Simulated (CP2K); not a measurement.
# Core excitations of propiolic acid

Where do the core excitations of propiolic acid lie (C K and O K edges), and which settings decide that?

Main program and level: CP2K 2026.2; linear-response TDDFT with core-valence separation, all-electron GAPW.

### Step 1. The starting structure

Bond lengths: C1–C2 1.202 Å, C2–C3 1.436 Å, C3–O4 1.345 Å, C3–O5 1.219 Å, C1–H6 1.065 Å, O4–H7 0.978 Å. Angles: C1–C2–C3 180.0°, C2–C1–H6 180.0°, C2–C3–O4 114.1°, C2–C3–O5 123.5°, O4–C3–O5 122.4°, C3–O4–H7 103.5°.

### Step 2. Geometry

The start structure is a rough guess, built from the bonding pattern.

run.inp reads:

```
&GLOBAL
  PROJECT mol
  RUN_TYPE GEO_OPT
  PRINT_LEVEL LOW
  PREFERRED_DIAG_LIBRARY SCALAPACK
&END GLOBAL
&MOTION
  &GEO_OPT
    OPTIMIZER BFGS
    MAX_ITER 60
    MAX_FORCE 6.0E-4
    MAX_DR 6.0E-3
    RMS_DR 3.0E-3
  &END GEO_OPT
&END MOTION
&FORCE_EVAL
  &DFT
    BASIS_SET_FILE_NAME BASIS_MOLOPT_UZH
    POTENTIAL_FILE_NAME POTENTIAL_UZH
    CHARGE 0
    &MGRID
      CUTOFF 320
      REL_CUTOFF 40
    &END MGRID
    &SCF
      EPS_SCF 1.0E-6
      MAX_SCF 60
    &END SCF
    &XC
      &XC_FUNCTIONAL PBE
      &END XC_FUNCTIONAL
    &END XC
  &END DFT
  &SUBSYS
    &CELL
      ABC 13 13 13
      PERIODIC XYZ
    &END CELL
    &TOPOLOGY
      &CENTER_COORDINATES
      &END CENTER_COORDINATES
    &END TOPOLOGY
    &COORD
      C     1.853600    0.129800    0.505800
      C     0.730800    0.056500    0.083800
      C    -0.610900   -0.030900   -0.421600
      O    -1.549800   -0.153100    0.533800
      O    -0.887100    0.001500   -1.608300
      H     2.849100    0.194700    0.879000
      H    -2.385600   -0.198600    0.027400
    &END COORD
    &KIND C
      BASIS_SET TZV2P-MOLOPT-PBE-GTH-q4
      POTENTIAL GTH-PBE-q4
    &END KIND
    &KIND O
      BASIS_SET TZV2P-MOLOPT-PBE-GTH-q6
      POTENTIAL GTH-PBE-q6
    &END KIND
    &KIND H
      BASIS_SET TZV2P-MOLOPT-PBE-GTH-q1
      POTENTIAL GTH-PBE-q1
    &END KIND
  &END SUBSYS
&END FORCE_EVAL
```

Run with:

```sh
> OMP_NUM_THREADS=2 cp2k.psmp -i run.inp -o run.out
```

Numbers of over 12 decimals in the logs are rounded to 6 here.

The log of the run:

```text
 [... set-up and first SCF ...]
    17 DIIS/Diag.  0.11E-05    1.3     0.00000069       -50.2248025067 -1.04E-11
  *** SCF run converged in    17 steps ***
  Electronic density on regular grids:        -25.9999999811        0.0000000189
  Core density on regular grids:               25.9999999987       -0.0000000013
  Total charge density on r-space grids:        0.0000000175
  Total charge density g-space grids:           0.0000000175
  Overlap energy of the core charge distribution:               1.59291e-05
[...]
Total charge density on r-space grids:        0.0000001142
  Total charge density g-space grids:           0.0000001142
  Overlap energy of the core charge distribution:               1.30811e-05
  Self energy of the core charge distribution:               -125.891092
  Core Hamiltonian energy:                                     36.969751
  Hartree energy:                                              51.495361
  Exchange-correlation energy:                                -12.800511
  Total energy:                                               -50.226477
 ENERGY| Total FORCE_EVAL ( QS ) energy [hartree]            -50.226477
```

Run time: 3.8 min. Hardware: 2 threads of Arm Neoverse V1, shared host; peak memory 1.1 GiB; 6.4 min of CPU time.

The optimisation converged. Bond lengths (Å): C1–C2 1.212, C2–C3 1.444, C3–O4 1.369, C3–O5 1.221, C–H 1.070, O–H 0.981.

### Step 3. C K edge, PBEh(45%), aug-cc-pVDZ

One atom of each bonding pattern is excited: C1 (bonded to C and H), C2 (bonded to 2 C) and C3 (bonded to C and 2 O).

run.inp reads:

```
&GLOBAL
  PROJECT mol
  RUN_TYPE ENERGY
  PRINT_LEVEL LOW
  PREFERRED_DIAG_LIBRARY SCALAPACK
&END GLOBAL
&FORCE_EVAL
  &DFT
    BASIS_SET_FILE_NAME EMSL_BASIS_SETS
    POTENTIAL_FILE_NAME POTENTIAL
    AUTO_BASIS RI_XAS MEDIUM
    CHARGE 0
    &MGRID
      CUTOFF 300
      REL_CUTOFF 50
      NGRIDS 5
    &END MGRID
    &QS
      METHOD GAPW
    &END QS
    &POISSON
      PERIODIC NONE
      PSOLVER WAVELET
    &END POISSON
    &SCF
      SCF_GUESS ATOMIC
      EPS_SCF 1.0E-07
      MAX_SCF 60
    &END SCF
    &XC
      &XC_FUNCTIONAL
        &HYB_GGA_XC_PBEH
          _BETA 0.45
        &END HYB_GGA_XC_PBEH
      &END XC_FUNCTIONAL
      &HF
        FRACTION 0.45
        &MEMORY
          MAX_MEMORY 3000
        &END MEMORY
      &END HF
    &END XC
    &XAS_TDP
      &DONOR_STATES
        DEFINE_EXCITED BY_INDEX
        ATOM_LIST 1 2 3
        STATE_TYPES 1s 1s 1s
        N_SEARCH 5
        LOCALIZE
      &END DONOR_STATES
      TAMM_DANCOFF T
      N_EXCITED 30
      GRID C 150 200
      &KERNEL
        RI_REGION 3
        &XC_FUNCTIONAL
          &HYB_GGA_XC_PBEH
            _BETA 0.45
          &END HYB_GGA_XC_PBEH
        &END XC_FUNCTIONAL
        &EXACT_EXCHANGE
          FRACTION 0.45
        &END EXACT_EXCHANGE
      &END KERNEL
    &END XAS_TDP
    &LOCALIZE
    &END LOCALIZE
  &END DFT
  &SUBSYS
    &CELL
      ABC 14 14 14
      PERIODIC NONE
    &END CELL
    &TOPOLOGY
      &CENTER_COORDINATES
      &END CENTER_COORDINATES
    &END TOPOLOGY
    &COORD
      C     1.859440    0.138834    0.519517
      C     0.715987    0.055870    0.127387
      C    -0.608657   -0.032122   -0.439807
      O    -1.568984   -0.169177    0.525876
      O    -0.848223    0.010237   -1.636823
      H     2.869796    0.213975    0.864855
      H    -2.419358   -0.217617    0.038995
    &END COORD
    &KIND C
      BASIS_SET aug-cc-pVDZ
      POTENTIAL ALL
    &END KIND
    &KIND O
      BASIS_SET aug-cc-pVDZ
      POTENTIAL ALL
    &END KIND
    &KIND H
      BASIS_SET aug-cc-pVDZ
      POTENTIAL ALL
    &END KIND
  &END SUBSYS
&END FORCE_EVAL
```

The log of the run:

```text
[banner, memory and clock lines left out]
 [... set-up lines ...]
 [... banner ...]
 TOTAL NUMBERS AND MAXIMUM NUMBERS
  Total number of            - Atomic kinds:                                   3
                             - Atoms:                                          7
                             - Shell sets:                                    50
                             - Shells:                                        55
                             - Primitive Cartesian functions:                 99
                             - Cartesian basis functions:                    143
                             - Spherical basis functions:                    133
  Maximum angular momentum of the orbital basis functions:                     2
 SCF PARAMETERS         Density guess:                                    ATOMIC
                        max_scf:                                              60
                        max_scf_history:                                       0
                        max_diis:                                              4
                        eps_scf:                                        1.00E-07
                        eps_scf_history:                                0.00E+00
                        eps_diis:                                       1.00E-01
                        eps_eigval:                                     1.00E-05
                        level_shift [a.u.]:                             0.000000
                        Mixing method:                           DIRECT_P_MIXING
                        No outer SCF
 Extrapolation method: initial_guess
 Number of electrons:                                                         36
 Number of occupied orbitals:                                                 18
 Number of molecular orbitals:                                                18
 Number of orbital functions:                                                133
 Number of independent orbital functions:                                    133
 SCF WAVEFUNCTION OPTIMIZATION
  Step     Update method      Time    Convergence         Total energy    Change
     1 P_Mix/Diag. 0.40E+00    8.0     1.05223844      -266.6692312392 -2.67E+02
     2 P_Mix/Diag. 0.40E+00    2.9     0.59810175      -266.1201330534  5.49E-01
     3 P_Mix/Diag. 0.40E+00    2.9     0.34798496      -265.8761496049  2.44E-01
     4 P_Mix/Diag. 0.40E+00    2.9     0.20361867      -265.7630409367  1.13E-01
     5 P_Mix/Diag. 0.40E+00    2.9     0.12018429      -265.7076446437  5.54E-02
     6 P_Mix/Diag. 0.40E+00    2.9     0.07272120      -265.6790619960  2.86E-02
     7 DIIS/Diag.  0.35E-02    2.9     0.05605566      -265.6636564235  1.54E-02
     8 DIIS/Diag.  0.11E-02    2.9     0.00010581      -265.6432122457  2.04E-02
     9 DIIS/Diag.  0.12E-02    3.0     0.00086812      -265.6432122920 -4.62E-08
    10 DIIS/Diag.  0.59E-03    2.8     0.00109086      -265.6432138659 -1.57E-06
    11 DIIS/Diag.  0.38E-03    2.9     0.00017297      -265.6432144884 -6.22E-07
    12 DIIS/Diag.  0.78E-04    2.9     0.00004777      -265.6432145695 -8.12E-08
    13 DIIS/Diag.  0.45E-04    2.9     0.00003322      -265.6432145731 -3.53E-09
    14 DIIS/Diag.  0.15E-04    2.9     0.00000866      -265.6432145740 -9.56E-10
    15 DIIS/Diag.  0.11E-04    2.8     0.00000416      -265.6432145741 -5.70E-11
    16 DIIS/Diag.  0.26E-05    2.8     0.00000121      -265.6432145741 -5.45E-11
    17 DIIS/Diag.  0.19E-05    2.8     0.00000078      -265.6432145741 -3.98E-12
    18 DIIS/Diag.  0.11E-05    2.9     0.00000057      -265.6432145741 -1.71E-12
    19 DIIS/Diag.  0.59E-06    2.9     0.00000035      -265.6432145741 -5.68E-13
    20 DIIS/Diag.  0.47E-06    2.9     0.00000018      -265.6432145741  3.41E-13
    21 DIIS/Diag.  0.14E-06    2.8     0.00000006      -265.6432145741 -2.27E-13
  *** SCF run converged in    21 steps ***
  Electronic density on regular grids:        -26.7371379222        9.2628620778
  Core density on regular grids:               36.0000000000       -0.0000000000
  Hard and soft densities (Lebedev):         -172.4344307099     -163.1715680074
  Total Rho_soft + Rho1_hard - Rho1_soft      -36.0000006247
  Total charge density (r-space):              -0.0000006247
  Total Rho_soft + Rho0_soft (g-space):        -0.0000006875
  Overlap energy of the core charge distribution:               5.77431e-05
  Self energy of the core charge distribution:               -235.979428
  Core Hamiltonian energy:                                    -34.335341
  Hartree energy:                                              79.260214
  Exchange-correlation energy:                                 -7.828471
  Hartree-Fock Exchange energy:                               -14.663492
  GAPW| Exc from hard and soft atomic rho1:                   -11.283602
  GAPW| local Eh = 1 center integrals:                        -40.813152
  Total energy:                                              -265.643215
  !===========================================================================!
  !                              XAS TDP                                      !
  !    Starting TDDFPT driven X-rays absorption spectroscopy calculations     !
  !===========================================================================!
  # Create and initialize the XAS_TDP environment
 LOCALIZE| The spread relative to a set of orbitals is computed
 LOCALIZE| Orbitals to be localized: Those with index between          1 and        5
 LOCALIZE| Spread defined by the Berry phase operator
 LOCALIZE| Optimal unitary transformation generated by Jacobi algorithm
  XAS_TDP| Reference calculation: Restricted Closed-Shell Kohn-Sham
  XAS_TDP| Tamm-Dancoff Approximation (TDA): On
  XAS_TDP| Transition Dipole Representation: VELOCITY
  XAS_TDP| EPS_PGF_XAS: 1.0E-05 (= EPS_PGF_ORB)
  XAS_TDP| EPS_FILTER: 1.0E-10
  XAS_TDP| Radial Grid(s) Info: Kind,  na,  nr
                                   C, 150, 200
  XAS_TDP| RI Region's Radius:  3.00 Ang
  XAS_TDP| XC Kernel Functional(s) used for the kernel:
 [... set-up lines ...]
  XAS_TDP| Exact Exchange Kernel: Yes
  EXACT_EXCHANGE| Scale: 0.450
  EXACT_EXCHANGE| Potential : Coulomb
  EXACT_EXCHANGE| EPS_SCREENING: 1.0E-08
  XAS_TDP| Overlap matrix occupation:  1.00
  # Localizing core orbitals for better identification
    Spread Functional     sum_in -w_i ln(|z_in|^2)    sum_in w_i(1-|z_in|^2)
                          sum_in w_i(1-|z_in|^2)/n
    Initial Spread (Berry) :                 0.8666265829        0.8630164498
                                             0.1726032900
    Localization by iterative Jacobi rotation
    Localization  for spin   1 converged in      2 iterations
    Spread Functional     sum_in -w_i ln(|z_in|^2)    sum_in w_i(1-|z_in|^2)
                          sum_in w_i(1-|z_in|^2)/n
    Total Spread (Berry) :                   0.4023247859        0.4019978389
                                             0.0803995678
  # Diagonalize localized MOs wrt the KS matrix in the subspace of each excited
    atom for better donor state identification.
  # Assign the relevant subset of the    5  lowest energy MOs to excited atoms
                    Associated    Associated        Distance to   MO spread (Ang^2)
  Spin  MO index    atom index     atom kind    MO center (Ang)   -w_i ln(|z_ij|^2)
     1         3             3             C          4.381E-05           2.755E-02
     1         4             1             C          3.432E-05           2.757E-02
     1         5             2             C          1.043E-05           2.758E-02
  # Integrating the xc kernel on the atomic grids ...
      Excited atom, natoms in RI_REGION:
                 1                    4
                 2                    6
                 3                    6
  # Computing the RI 3-center Coulomb integrals ...
  # Computing the RI 3-center Exchange integrals for batch    1(/   2) of 2 atoms of kind: C
  # Start of calculations for donor state of type 1s for atom   2 of kind C
    The following localized MO(s) have been associated with the donor state(s)
    based on the overlap with the components of a minimal STO basis:
                                             Spin   MO index     overlap(sum)
                                                1          5          0.98781
    The next best overlap for spin 1 is 0.00000 for MO with index    1
    Mulliken population analysis retricted to the associated MO(s) yields:
                                                  Spin  MO index     charge
                                                     1         5      0.987
    Calculations done:
    First singlet XAS excitation energy (eV):                281.357880
  # Start of calculations for donor state of type 1s for atom   3 of kind C
    The following localized MO(s) have been associated with the donor state(s)
    based on the overlap with the components of a minimal STO basis:
                                             Spin   MO index     overlap(sum)
                                                1          3          0.99513
    The next best overlap for spin 1 is 0.00000 for MO with index    1
    Mulliken population analysis retricted to the associated MO(s) yields:
                                                  Spin  MO index     charge
                                                     1         3      0.995
    Calculations done:
    First singlet XAS excitation energy (eV):                283.612453
  # Computing the RI 3-center Exchange integrals for batch    2(/   2) of 1 atoms of kind: C
  # Start of calculations for donor state of type 1s for atom   1 of kind C
    The following localized MO(s) have been associated with the donor state(s)
    based on the overlap with the components of a minimal STO basis:
                                             Spin   MO index     overlap(sum)
                                                1          4          0.98535
    The next best overlap for spin 1 is 0.00000 for MO with index    1
    Mulliken population analysis retricted to the associated MO(s) yields:
                                                  Spin  MO index     charge
                                                     1         4      0.984
    Calculations done:
    First singlet XAS excitation energy (eV):                281.116876
  !===========================================================================!
  !     End of TDDFPT driven X-rays absorption spectroscopy calculations      !
  !===========================================================================!
 ENERGY| Total FORCE_EVAL ( QS ) energy [hartree]           -265.643215
```

Wall time 79 s (2 threads); peak memory 1.7 GiB; 2.1 min of CPU time.

133 basis functions. The leading line of an atom is its first one with 35 % of the strongest within 2.5 eV of its lowest line over the strength cut. The first lines with a strength over 0.0015, states within 0.01 eV together:

| atom | energy (eV) | states | strength, one atom |
| --- | --- | --- | --- |
| C1 (bonded to C and H) | 281.12 | 1 | 0.0488 |
|  | 282.39 | 1 | 0.0490 |
|  | 285.13 | 1 | 0.0081 |
|  | 285.89 | 1 | 0.0030 |
|  | 286.53 | 1 | 0.0023 |
|  | 286.68 | 1 | 0.0032 |
|  | 286.83 | 1 | 0.0078 |
| C2 (bonded to 2 C) | 281.36 | 1 | 0.0245 |
|  | 282.08 | 1 | 0.0522 |
|  | 285.42 | 1 | 0.0343 |
|  | 286.46 | 1 | 0.0044 |
|  | 287.67 | 1 | 0.0027 |
|  | 287.81 | 1 | 0.0015 |
|  | 288.10 | 1 | 0.0020 |
| C3 (bonded to C and 2 O) | 283.61 | 1 | 0.0667 |
|  | 288.21 | 1 | 0.0088 |
|  | 289.70 | 1 | 0.0064 |
|  | 289.80 | 1 | 0.0189 |
|  | 290.49 | 1 | 0.0027 |
|  | 290.87 | 1 | 0.0021 |
|  | 291.18 | 1 | 0.0104 |

On this uncorrected scale the thresholds (GW2X ionisation energy less its shift, from the run below) lie at C1 287.2, C2 287.1 and C3 290.9 eV; lines above them are discretised continuum.

Broadened with Gaussians of full width 0.5 eV, alike atoms added (oscillator strength per eV; rows of zeros left out):

| E (eV) | sum | C1 | C2 | C3 |
| --- | --- | --- | --- | --- |
| 280.50 | 0.001 | 0.001 | 0.000 | 0.000 |
| 280.75 | 0.022 | 0.021 | 0.001 | 0.000 |
| 281.00 | 0.090 | 0.078 | 0.011 | 0.000 |
| 281.25 | 0.115 | 0.075 | 0.040 | 0.000 |
| 281.50 | 0.057 | 0.018 | 0.039 | 0.000 |
| 281.75 | 0.039 | 0.002 | 0.037 | 0.000 |
| 282.00 | 0.107 | 0.017 | 0.090 | 0.000 |
| 282.25 | 0.145 | 0.073 | 0.072 | 0.000 |
| 282.50 | 0.096 | 0.081 | 0.015 | 0.000 |
| 282.75 | 0.024 | 0.023 | 0.001 | 0.000 |
| 283.00 | 0.004 | 0.002 | 0.000 | 0.002 |
| 283.25 | 0.030 | 0.000 | 0.000 | 0.030 |
| 283.50 | 0.109 | 0.000 | 0.000 | 0.109 |
| 283.75 | 0.101 | 0.000 | 0.000 | 0.101 |
| 284.00 | 0.024 | 0.000 | 0.000 | 0.024 |
| 284.25 | 0.001 | 0.000 | 0.000 | 0.001 |
| 284.75 | 0.004 | 0.003 | 0.000 | 0.000 |
| 285.00 | 0.022 | 0.013 | 0.010 | 0.000 |
| 285.25 | 0.061 | 0.013 | 0.047 | 0.000 |
| 285.50 | 0.065 | 0.004 | 0.060 | 0.000 |
| 285.75 | 0.026 | 0.005 | 0.021 | 0.000 |
| 286.00 | 0.009 | 0.005 | 0.004 | 0.000 |
| 286.25 | 0.010 | 0.004 | 0.005 | 0.000 |
| 286.50 | 0.022 | 0.013 | 0.008 | 0.000 |
| 286.75 | 0.027 | 0.022 | 0.005 | 0.000 |
| 287.00 | 0.021 | 0.017 | 0.003 | 0.000 |
| 287.25 | 0.016 | 0.014 | 0.002 | 0.000 |
| 287.50 | 0.013 | 0.008 | 0.005 | 0.000 |
| 287.75 | 0.014 | 0.003 | 0.009 | 0.002 |
| 288.00 | 0.027 | 0.007 | 0.010 | 0.010 |
| 288.25 | 0.037 | 0.012 | 0.009 | 0.016 |
| 288.50 | 0.023 | 0.008 | 0.008 | 0.007 |
| 288.75 | 0.018 | 0.003 | 0.014 | 0.001 |
| 289.00 | 0.022 | 0.003 | 0.018 | 0.001 |
| 289.25 | 0.023 | 0.009 | 0.010 | 0.003 |
| 289.50 | 0.042 | 0.018 | 0.003 | 0.021 |
| 289.75 | 0.061 | 0.013 | 0.002 | 0.046 |
| 290.00 | 0.035 | 0.005 | 0.002 | 0.027 |
| 290.25 | 0.015 | 0.002 | 0.005 | 0.007 |
| 290.50 | 0.013 | 0.001 | 0.005 | 0.006 |
| 290.75 | 0.014 | 0.000 | 0.005 | 0.009 |
| 291.00 | 0.023 | 0.001 | 0.004 | 0.017 |
| 291.25 | 0.029 | 0.005 | 0.003 | 0.021 |
| 291.50 | 0.034 | 0.007 | 0.005 | 0.021 |
| 291.75 | 0.054 | 0.003 | 0.006 | 0.045 |
| 292.00 | 0.061 | 0.001 | 0.007 | 0.053 |
| 292.25 | 0.057 | 0.001 | 0.015 | 0.041 |
| 292.50 | 0.042 | 0.004 | 0.018 | 0.020 |
| 292.75 | 0.031 | 0.013 | 0.007 | 0.011 |
| 293.00 | 0.036 | 0.019 | 0.004 | 0.014 |
| 293.25 | 0.040 | 0.020 | 0.011 | 0.009 |
| 293.50 | 0.051 | 0.025 | 0.012 | 0.014 |
| 293.75 | 0.060 | 0.024 | 0.003 | 0.033 |
| 294.00 | 0.034 | 0.011 | 0.001 | 0.022 |

(Part 1 of 3 ends here.)

[Banner, clock and machine lines of the logs are left out without a mark of their own.]

[Logs are printed without paths, hosts, clocks, repeated set-up lines and the standing remarks that a program may print on its own settings, such as how far it seeks lower states.]

[Hosts, paths, dates, database ids (printed as entryN), source tags and the programs' standing remarks are cut or masked in the printed files.]
